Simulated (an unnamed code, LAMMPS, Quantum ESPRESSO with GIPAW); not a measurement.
# NMR parameters of a model of aluminate glass, Al6Sr5O14

Wanted: shifts and quadrupolar couplings for each kind of site, and the spectra that follow. The system is an aluminate glass of 25 atoms, Al6Sr5O14.

## 1. A classical quench

A disordered network takes many picoseconds of dynamics to form, which is cheap only with a classical potential.

3 Al2O3 and 5 SrO are placed at random in a cube, melted at 3500 K and cooled at 50 K/ps under a pair potential with partial charges, then annealed from 600 K and put through a short minimisation. The parameters are a working set for making starting structures, not a validated force field for this composition.

Input file glass.data:

```
glass

25 atoms
3 atom types

0 7.0203 xlo xhi
0 7.0203 ylo yhi
0 7.0203 zlo zhi

Masses

1 26.982 # Al
2 87.620 # Sr
3 15.999 # O

Atoms # charge

1 1 1.8000 4.5366 2.1677 3.6173
2 1 1.8000 5.1087 3.5918 6.3059
3 1 1.8000 3.8973 5.9675 0.6858
4 1 1.8000 5.0338 0.3747 5.7214
5 1 1.8000 1.6835 1.0064 4.4040
6 1 1.8000 1.9845 4.7329 3.6947
7 2 1.2000 0.0451 1.9294 5.8455
8 2 1.2000 2.4037 4.0429 5.7109
9 2 1.2000 1.2308 5.6672 5.2608
10 2 1.2000 3.9852 1.2848 0.7240
11 2 1.2000 6.5691 2.7695 0.7267
12 3 -1.2000 1.0942 4.5211 1.6758
13 3 -1.2000 0.8933 1.4147 0.5787
14 3 -1.2000 6.5397 1.9278 3.8931
15 3 -1.2000 6.6083 5.0248 4.1982
16 3 -1.2000 4.2473 4.0801 3.6175
17 3 -1.2000 1.5759 0.8970 2.3767
18 3 -1.2000 2.4563 2.6730 0.4563
19 3 -1.2000 6.6406 6.1901 1.7231
20 3 -1.2000 0.6514 2.6893 2.7078
21 3 -1.2000 3.3775 0.1225 4.4453
22 3 -1.2000 2.5689 5.9580 2.0642
23 3 -1.2000 6.9066 4.1286 6.4697
24 3 -1.2000 2.9221 6.0381 5.8712
25 3 -1.2000 4.5631 5.6398 4.7348
```

Input file in.glass:

```
units metal
atom_style charge
boundary p p p
read_data glass.data
pair_style hybrid/overlay coul/dsf 0.25 8.0 pedone 5.5
pair_coeff * * coul/dsf
pair_coeff 1 1 pedone 0 1 1 20 # Al-Al
pair_coeff 1 2 pedone 0 1 1 20 # Al-Sr
pair_coeff 1 3 pedone 0.361581 1.900442 2.164818 0.9 # Al-O
pair_coeff 2 2 pedone 0 1 1 20 # Sr-Sr
pair_coeff 2 3 pedone 0.019623 1.886 3.32833 3 # Sr-O
pair_coeff 3 3 pedone 0.042395 1.379316 3.618701 22 # O-O
neigh_modify every 1 delay 0 check yes one 4000
minimize 1e-6 1e-6 300 3000
reset_timestep 0
timestep 0.001
velocity all create 3500 6291 mom yes rot yes
thermo_style custom step temp pe press vol density
thermo 5000
fix 1 all nvt temp 3500 3500 0.1
run 20000
unfix 1
timestep 0.002
thermo 2666
dump 1 all custom 6400 quench.dump id type xs ys zs
dump_modify 1 sort id
fix 2 all nvt temp 3500 300 0.1
run 32000
unfix 2
undump 1
thermo 2500
fix 3 all npt temp 600 300 0.1 iso 1.0 1.0 1.0
run 15000
unfix 3
fix 4 all box/relax iso 0.0
minimize 1e-10 1e-8 2000 20000
write_dump all custom final.dump id type xs ys zs modify sort id
```

Started as:

```sh
> lmp -in in.glass -log none -nocite
```

Numbers of over 12 decimals in the logs are rounded to 6 here.

The log of the run:

```text
LAMMPS
  orthogonal box = (0 0 0) to (7.0203 7.0203 7.0203)
  25 atoms
   Step          Temp          E_pair         E_mol          TotEng         Press
         0   0             -93.546432      0             -93.546432      528908.38
        86   0             -265.94287      0             -265.94287      48757.533
86 steps with 25 atoms
Minimization stats:
  Stopping criterion = linesearch alpha is zero
  Energy initial, next-to-last, final =
     -93.546432  -265.942870252411  -265.942870252411
   Step          Temp          PotEng         Press          Volume        Density
         0   3500          -265.94287      82276.916      345.99276      3.9545554
      5000   3202.3662     -254.57777      92736.938      345.99276      3.9545554
     10000   2940.9438     -253.40412      121308.79      345.99276      3.9545554
     15000   3306.6981     -250.13064      85559.935      345.99276      3.9545554
     20000   3632.8976     -253.14209      157564.01      345.99276      3.9545554
20000 steps with 25 atoms
   Step          Temp          PotEng         Press          Volume        Density
     20000   3632.8976     -253.14209      157564.01      345.99276      3.9545554
     21328   3427.5441     -260.54168      46540.787      345.99276      3.9545554
     23994   3248.6292     -257.20814      94690.619      345.99276      3.9545554
     26660   2782.7        -257.407        23258.833      345.99276      3.9545554
     29326   2709.8509     -259.91159      54952.229      345.99276      3.9545554
     31992   2142.9551     -259.04447      50083.161      345.99276      3.9545554
     34658   1898.8214     -260.67824      33028.421      345.99276      3.9545554
     37324   1623.9913     -259.55219      72432.85       345.99276      3.9545554
     39990   2036.3817     -263.4091       79476.692      345.99276      3.9545554
     42656   993.77555     -262.97554      8760.5837      345.99276      3.9545554
     45322   830.60201     -265.02442      54355.475      345.99276      3.9545554
     47988   551.65982     -265.99401      44620.96       345.99276      3.9545554
     50654   414.12892     -267.55035      15396.958      345.99276      3.9545554
     52000   441.44338     -267.72648      38639.813      345.99276      3.9545554
32000 steps with 25 atoms
   Step          Temp          PotEng         Press          Volume        Density
     52000   441.44338     -267.72648      38639.813      345.99276      3.9545554
     52500   612.09837     -266.49111      8818.3099      371.03112      3.6876895
     55000   515.65256     -266.76753     -28849.365      368.49682      3.7130512
     57500   325.86893     -267.46974     -14425.667      360.22493      3.7983144
     60000   451.83649     -267.38905     -43.278451      361.25019      3.7875345
     62500   525.65481     -267.99147      10258.358      353.71589      3.8682106
     65000   334.4602      -267.53711      4806.7928      352.26567      3.8841354
     67000   337.59104     -267.91982      6299.5645      363.33286      3.7658239
15000 steps with 25 atoms
WARNING: Energy due to 1 extra global DOFs will be included in minimizer energies
   Step          Temp          PotEng         Press          Volume        Density
     67000   337.59104     -267.91982      6299.5645      363.33286      3.7658239
     67009   337.59104     -267.92141      5888.5354      363.45469      3.7645615
9 steps with 25 atoms
Minimization stats:
  Stopping criterion = energy tolerance
  Energy initial, next-to-last, final =
     -267.919821596903  -267.921413581133  -267.921413605001
```

## 2. Relaxing the model

NMR parameters follow bond lengths and angles closely, so the start is relaxed by DFT first. Cell and atoms are free.

This step: DFT, PBE, plane waves, PAW, scalar-relativistic, relaxation; PAW set soft_1 (unnamed code).

Input file input.yaml:

```yaml
crystal:
  lattice:
    - [7.1364696972, 0.0, 0.0]
    - [0.0, 7.1364696972, 0.0]
    - [0.0, 0.0, 7.1364696972]
  atoms:
    - { symbol: Al, position: [0.20975, 0.816251, 0.420253] }
    - { symbol: Al, position: [0.965984, 0.482217, 0.51395] }
    - { symbol: Al, position: [0.676173, 0.867553, 0.895426] }
    - { symbol: Al, position: [0.931114, 0.099988, 0.631301] }
    - { symbol: Al, position: [0.515802, 0.592013, 0.179925] }
    - { symbol: Al, position: [0.640079, 0.819453, 0.507895] }
    - { symbol: Sr, position: [0.825495, 0.099875, 0.194008] }
    - { symbol: Sr, position: [0.235436, 0.858848, 0.876751] }
    - { symbol: Sr, position: [0.329811, 0.153509, 0.241822] }
    - { symbol: Sr, position: [0.480061, 0.418115, 0.689715] }
    - { symbol: Sr, position: [0.003429, 0.551521, 0.004368] }
    - { symbol: O, position: [0.107251, 0.87067, 0.206482] }
    - { symbol: O, position: [0.805713, 0.66604, 0.467515] }
    - { symbol: O, position: [0.722185, 0.046553, 0.516912] }
    - { symbol: O, position: [0.445829, 0.805383, 0.347867] }
    - { symbol: O, position: [0.684862, 0.696647, 0.052718] }
    - { symbol: O, position: [0.547819, 0.768163, 0.720455] }
    - { symbol: O, position: [0.541385, 0.407642, 0.321653] }
    - { symbol: O, position: [0.344154, 0.525833, 0.018333] }
    - { symbol: O, position: [0.538804, 0.047405, 0.99451] }
    - { symbol: O, position: [0.142041, 0.0159, 0.553047] }
    - { symbol: O, position: [0.93407, 0.332255, 0.698671] }
    - { symbol: O, position: [0.01365, 0.3619, 0.319931] }
    - { symbol: O, position: [0.174905, 0.619457, 0.561848] }
    - { symbol: O, position: [0.887707, 0.955889, 0.836996] }
  symmetry: { detect: false }
kpoints:
  mp_grid: { grid: [2, 2, 2] }
scf:
  occupations: { method: fermi_dirac, width: 0.05 }
hamiltonian:
  xc: pbe
  pseudopotentials: { kind: paw, paw: { folder: soft_1 } }
output:
  forces: true
  stress: true
relax:
  f_tol: 0.04
  max_steps: 100
  escape_saddle: false
  cell: { stress_tol: 0.4, fix: [] }
```

Started as:

```sh
> dft run input.yaml --threads 4 --pin off --max-ram 14336MiB --backend cpu --events-out ev --progress --plain --runs-dir out
```

The log of the run:

```text
Engine: dft, aarch64-unknown-linux-gnu
Pseudopotentials: kind: paw
Pseudopotential: Al, paw, valence charge 3, recommended cutoff 420 eV (normal), soft_1/Al.paw
Pseudopotential: Sr, paw, valence charge 10, recommended cutoff 420 eV (normal), soft_1/Sr.paw
Pseudopotential: O, paw, valence charge 6, recommended cutoff 420 eV (normal), soft_1/O.paw
Functional definition: PBE
  parameter kappa = 0.804
  parameter beta = 0.066725
  exchange = pbe_x(kappa = kappa, mu = beta*pi^2/3)
  correlation = pbe_c(beta = beta)
Crystal: 25 atoms, lattice volume = 363.455 Å³
Basis set: ecut = 420 eV, 7123 PW (Γ), exchange–correlation on 96×96×96 points (8 copies of the dense FFT grid, shifted against one another)
Bands: 101, of which v1, the nominal top of the filled ones, is band 76 counted from 1 (75 counted from 0)
Symmetry: 1 space group operations
k-points: 8
Non-local potential: Al, projectors of the file, l = 0: 2, l = 1: 2, l = 2: 1
Non-local potential: Sr, projectors of the file, l = 0: 3, l = 1: 2, l = 2: 2
Non-local potential: O, projectors of the file, l = 0: 2, l = 1: 2, l = 2: 1
PAW form: soft (Blöchl's): semilocal exchange-correlation on the pseudo side does not see the compensation charge
PAW one-centre angular grid: Al, 110 points (default); XC on 64 Gauss nodes
PAW one-centre angular grid: Sr, 110 points (default); XC on 64 Gauss nodes
PAW one-centre angular grid: O, 110 points (default); XC on 64 Gauss nodes
Initial density: superposition of atomic densities (chi_scale 0.1, normalization cell, long waves kept (reshape's long-wave potential 0.43 eV rms))
Initial wavefunctions: pseudopotential atomic-orbital guess
Functional: x = pbe(κ = 0.804, μ = 0.219515), c = pbe(β = 0.066725)
SCF iter   1: F=—  HF=-28933.575264 eV  |F-HF|=—  |Δ(HF+E_count)|=         —  Δρ=6.21e-2  dr2=2.67e1  ethr=3.10e-3  ⟨swp⟩=11.8  Hψ=4868  notcnv=0  defer=91
preconditioner: auto → Resta (q_TF=auto, 2.359 Å⁻¹)  ε∞=3.8  [insulator: Δε(μ)=0.898 eV  Ē_g=13.905 eV  σ=0.050 eV  W_gap=1.00  n_scr=80 (ndim 8)  ℏωp=23.2 eV  f_vac=0.000  D(μ)=0.00/eV (n_scr^D=0)  ε∞_Penn≈3.8]
SCF iter   2: F=—  HF=-28927.068301 eV  |F-HF|=—  |Δ(HF+E_count)|=    6.51e0  Δρ=3.40e-2  dr2=7.92e0  ethr=3.10e-3  ⟨swp⟩=3.0  Hψ=1631  notcnv=0  defer=141
SCF iter   3: F=—  HF=-28924.910136 eV  |F-HF|=—  |Δ(HF+E_count)|=    2.16e0  Δρ=2.17e-2  dr2=1.81e0  ethr=3.10e-3  ⟨swp⟩=5.0  Hψ=2122  notcnv=0  defer=142
SCF iter   4: F=—  HF=-28924.556529 eV  |F-HF|=—  |Δ(HF+E_count)|=   3.54e-1  Δρ=6.45e-3  dr2=1.29e-1  ethr=1.19e-3  ⟨swp⟩=3.4  Hψ=1383  notcnv=0  defer=142
SCF iter   5: F=—  HF=-28924.595716 eV  |F-HF|=—  |Δ(HF+E_count)|=   3.92e-2  Δρ=4.41e-3  dr2=5.89e-2  ethr=8.46e-5  ⟨swp⟩=2.2  Hψ=1399  notcnv=0  defer=146
SCF iter   6: F=—  HF=-28924.588080 eV  |F-HF|=—  |Δ(HF+E_count)|=   7.64e-3  Δρ=7.92e-4  dr2=3.28e-3  ethr=3.87e-5  ⟨swp⟩=2.0  Hψ=1266  notcnv=0  defer=146
SCF iter   7: F=—  HF=-28924.591579 eV  |F-HF|=—  |Δ(HF+E_count)|=   3.50e-3  Δρ=4.07e-4  dr2=6.35e-4  ethr=2.16e-6  ⟨swp⟩=2.0  Hψ=1265  notcnv=0  defer=146
SCF iter   8: F=—  HF=-28924.591841 eV  |F-HF|=—  |Δ(HF+E_count)|=   2.62e-4  Δρ=2.37e-4  dr2=1.88e-4  ethr=4.18e-7  ⟨swp⟩=2.0  Hψ=1228  notcnv=0  defer=146
SCF iter   9: F=—  HF=-28924.591867 eV  |F-HF|=—  |Δ(HF+E_count)|=   2.58e-5  Δρ=5.01e-5  dr2=1.38e-5  ethr=1.24e-7  ⟨swp⟩=2.0  Hψ=1226  notcnv=0  defer=146
SCF iter  10: F=—  HF=-28924.592583 eV  |F-HF|=—  |Δ(HF+E_count)|=   7.16e-4  Δρ=5.55e-5  dr2=9.15e-6  ethr=9.08e-9  ⟨swp⟩=2.0  Hψ=1375  notcnv=0  defer=146
SCF iter  11: F=—  HF=-28924.592583 eV  |F-HF|=—  |Δ(HF+E_count)|=   2.63e-7  Δρ=1.44e-5  dr2=8.64e-7  ethr=6.02e-9  ⟨swp⟩=2.0  Hψ=1225  notcnv=0  defer=146
SCF iter  12: F=-28924.592584 eV  HF=-28924.592583 eV  |F-HF|=4.75e-8  |Δ(HF+E_count)|=   7.66e-7  Δρ=3.85e-6  dr2=6.98e-8  ethr=6.58e-11  ⟨swp⟩=3.0  Hψ=3194  notcnv=0
[...]
basis re-selected at this cell: Δ(F+E_penalty+E_count) = -2.882e-3 eV, ΔP = +0.005 GPa vs the last step (what re-selecting the basis moved, of the pressure what is left beyond the Pulay correction that the steps carried, after the strain that the cell walked since its last selection, with what the two solves' SCF thresholds leave and, on support functions, any second-order correction that the steps lacked; it is no m [...]
SCF converged after 4 iterations
Free energy (F): -28927.720537 eV
Harris-Foulkes:  -28927.720537 eV  (|F-HF|=1.09e-8)
Internal energy: -28927.720537 eV  (E = F + TS)
E sigma→0 (E₀):  -28927.720537 eV
Fermi energy:    7.012320 eV
--- Per-component energies (eV) ---
  E_band       = -593.054224
  E_kinetic    = 3703.424081
  E_local      = -9323.709475  (includes V_loc(G=0)·N_el)
  E_nonlocal   = 1957.269760
  E_hartree    = 3084.807257
  E_xc         = -2124.701564
  E_vxc        = -2257.133703  (∫ρ·V_xc dr)
  E_paw        = -18549.154927  (= ΣΔE_a)
  E_vpaw       = -842.525342  (= ΣTr[D̂ρ^β])
  E_aug_tail   = 0.010765  (compensation charges beyond the density's cutoff)
  E_ewald      = -7675.666434
  E_smearing   = -0.000000  (= −TS)
  E_closure    = -0.000000  (closes the sum)
  Σ components = -28927.720537   (vs F -28927.720537, Δ=0.00e0)
--- Forces (eV/Å), atoms counted from 1 ---
  atom   1  Al    -0.01754595    -0.01932070    -0.01075356
  atom   2  Al    -0.01142040     0.02509589    -0.00612556
  atom   3  Al    -0.03149598    -0.00494511     0.01267607
  atom   4  Al     0.02543686    -0.01103755     0.01795506
  atom   5  Al    -0.00243549     0.00151092    -0.02592658
  atom   6  Al     0.01136480    -0.01100826    -0.00009865
  atom   7  Sr    -0.01289165    -0.00631787    -0.01028506
  atom   8  Sr     0.00018292     0.01149646    -0.01015857
  atom   9  Sr    -0.01148470     0.00529337    -0.01172031
  atom  10  Sr     0.01166549     0.00338215     0.00378172
  atom  11  Sr     0.00338755     0.01322985     0.00452937
  atom  12  O      0.00570627     0.02011580     0.01368646
  atom  13  O      0.00661815    -0.01125466     0.00429040
  atom  14  O     -0.00305541     0.00484984    -0.00348287
[...]
atom  21  O     -0.00490795    -0.00684989     0.00926311
  atom  22  O      0.00483295     0.00851625    -0.00601473
  atom  23  O      0.00232679     0.00153138    -0.00275375
  atom  24  O     -0.01682719    -0.02399129     0.00149981
  atom  25  O      0.00779765    -0.00129514    -0.00879077
  max |Σ_I F_I| component: 7.50e-5 eV/Å
--- Stress (GPa, compression-positive) ---
       -0.023828       0.014701      -0.059428
        0.014697       0.100276      -0.009920
       -0.059417      -0.009905       0.055924
  P = ⅓ Tr σ = 0.0441 GPa (0.441 kbar)
--- Relaxed structure (11 steps of the walk, 10 accepted, 2 SCFs on fresh bases) ---
  F+E_penalty+E_count = -28927.72053686 eV   max|allowed force component| = 3.150e-2 eV/Å   (the final SCF, on the basis selected at the relaxed cell)
  cell:  # Å, volume = 375.6609 Å³
    - [7.205682, 0.389865, 0.169243]
    - [0.389865, 7.200898, -0.223553]
    - [0.169243, -0.223553, 7.272716]
  atoms:
    - { symbol: Al, position: [0.194756, 0.801629, 0.422374] }
    - { symbol: Al, position: [0.987635, 0.474755, 0.506707] }
    - { symbol: Al, position: [0.656925, 0.872596, 0.900095] }
    - { symbol: Al, position: [0.904964, 0.096528, 0.650733] }
    - { symbol: Al, position: [0.511248, 0.587782, 0.164853] }
    - { symbol: Al, position: [0.645012, 0.816890, 0.490071] }
    - { symbol: Sr, position: [0.819770, 0.128464, 0.197770] }
    - { symbol: Sr, position: [0.236783, 0.871252, 0.878456] }
    - { symbol: Sr, position: [0.343735, 0.159440, 0.286101] }
    - { symbol: Sr, position: [0.518109, 0.441729, 0.684157] }
    - { symbol: Sr, position: [0.00846644, 0.566408, 0.088492] }
    - { symbol: O, position: [0.100753, 0.866038, 0.210507] }
    - { symbol: O, position: [0.837918, 0.658742, 0.431263] }
    - { symbol: O, position: [0.713941, 0.047896, 0.506525] }
    - { symbol: O, position: [0.448005, 0.789108, 0.347580] }
    - { symbol: O, position: [0.697274, 0.682658, 0.041466] }
    - { symbol: O, position: [0.552383, 0.772389, 0.707375] }
    - { symbol: O, position: [0.562613, 0.390434, 0.292448] }
    - { symbol: O, position: [0.346374, 0.555824, -0.00716741] }
    - { symbol: O, position: [0.487888, 0.045440, 0.999061] }
    - { symbol: O, position: [0.138800, 0.00494613, 0.575947] }
    - { symbol: O, position: [0.890166, 0.345417, 0.683977] }
    - { symbol: O, position: [0.041831, 0.327929, 0.300465] }
    - { symbol: O, position: [0.189348, 0.595734, 0.554289] }
    - { symbol: O, position: [0.868810, 0.979053, 0.858807] }
```

It took 62 s on 4 threads of Arm Neoverse V1, shared host; peak memory 1.1 GiB.

Step by step:

```
step  energy less that of the first step (eV)  largest force component (eV/Å)  pressure (GPa)  volume (Å³)
   1                                   0.0000                          3.2742            6.53       363.45
   2                                  -1.8315                          1.9547            4.71       362.27
   3                                  -2.5913                          0.8763            1.85       366.50
   4                                  -2.8450                          0.4733            0.74       368.31
   5                                  -2.9865                          0.2417            0.29       370.71
   6                                  -2.9558                          0.4043           -0.31       374.92
   7                                  -3.0466                          0.0900            0.20       372.27
   8                                  -3.0488                          0.0879           -0.10       375.03
   9                                  -3.0518                          0.0948           -0.04       374.59
  10                                  -3.0556                          0.0134            0.00       374.06
 11*                                  -3.1232                          0.0145            0.28       374.06
  12                                  -3.1251                          0.0315            0.04       375.66
 13*                                  -3.1280                          0.0315            0.04       375.66
```

Relaxation steps marked * repeat the geometry before them on a plane-wave basis chosen anew for their cell, so energy and pressure can jump there. Relaxation step 6 was tried and not accepted.

```
     cell as run  before  after  change
           a (Å)   7.136  7.218  +1.1 %
           b (Å)   7.136  7.215  +1.1 %
           c (Å)   7.136  7.278  +2.0 %
           α (°)   90.00  93.46  +3.8 %
           β (°)   90.00  87.42  -2.9 %
           γ (°)   90.00  83.85  -6.8 %
volume (Å³/atom)   14.54  15.03  +3.4 %
```

The atoms that moved most (Å, as changes of fractional coordinates times the final cell):

```
atom      dx      dy      dz  length
Sr11   0.056   0.090   0.609   0.619
 O20  -0.367  -0.035   0.025   0.369
 O22  -0.314   0.081  -0.117   0.345
 Sr9   0.110   0.038   0.323   0.343
 O13   0.223  -0.032  -0.257   0.341
Sr10   0.282   0.186  -0.039   0.341
 O23   0.187  -0.229  -0.129   0.323
 O19   0.023   0.223  -0.192   0.295
```

Final coordinates:

```xyz
25
Lattice="7.2057 0.3899 0.1692 0.3899 7.2009 -0.2236 0.1692 -0.2236 7.2727" Properties=species:S:1:pos:R:3 pbc="T T T"
Al    1.7874    5.7540    2.9256
Al    7.3874    3.6904    3.7462
Al    5.2261    6.3384    6.4622
Al    6.6686    0.9024    4.8642
Al    3.9409    4.3950    1.1541
Al    5.0492    6.0242    3.4907
Sr    5.9906    1.2004    1.5483
Sr    2.1945    6.1697    6.2341
Sr    2.5874    1.2182    2.1033
Sr    4.0213    3.2299    4.9646
Sr    0.2968    4.0622    0.5184
O     1.0993    6.2285    1.3544
O     6.3676    4.9738    3.1310
O     5.2488    0.5100    3.7939
O     3.5947    5.7792    2.4273
O     5.2975    5.1783    0.2670
O     4.4011    5.6191    5.0654
O     4.2557    2.9654    2.1348
O     2.7113    4.1391   -0.1178
O     3.7024    0.2941    7.3383
O     1.0996   -0.0390    4.2111
O     6.6647    2.6815    5.0478
O     0.4801    2.3105    2.1190
O     1.6904    4.2397    3.9301
O     6.7874    7.1968    6.1740
```

(Part 1 of 3 ends here.)

[Banner, clock, file and message-heading lines were taken out of the pw.x and gipaw.x logs.]

[Logs are printed without paths, hosts, clocks, repeated set-up lines and the standing remarks that a program may print on its own settings, such as how far it seeks lower states.]

[Hosts, paths, dates, database ids (printed as entryN), source tags and the programs' standing remarks are cut or masked in the printed files.]

[Where a shifted k mesh is named, it is that of the shielding runs; field gradients and relaxations by the unnamed code can have run on the unshifted mesh.]

[This study's Quantum ESPRESSO runs used a patched development version (8.0dev).]
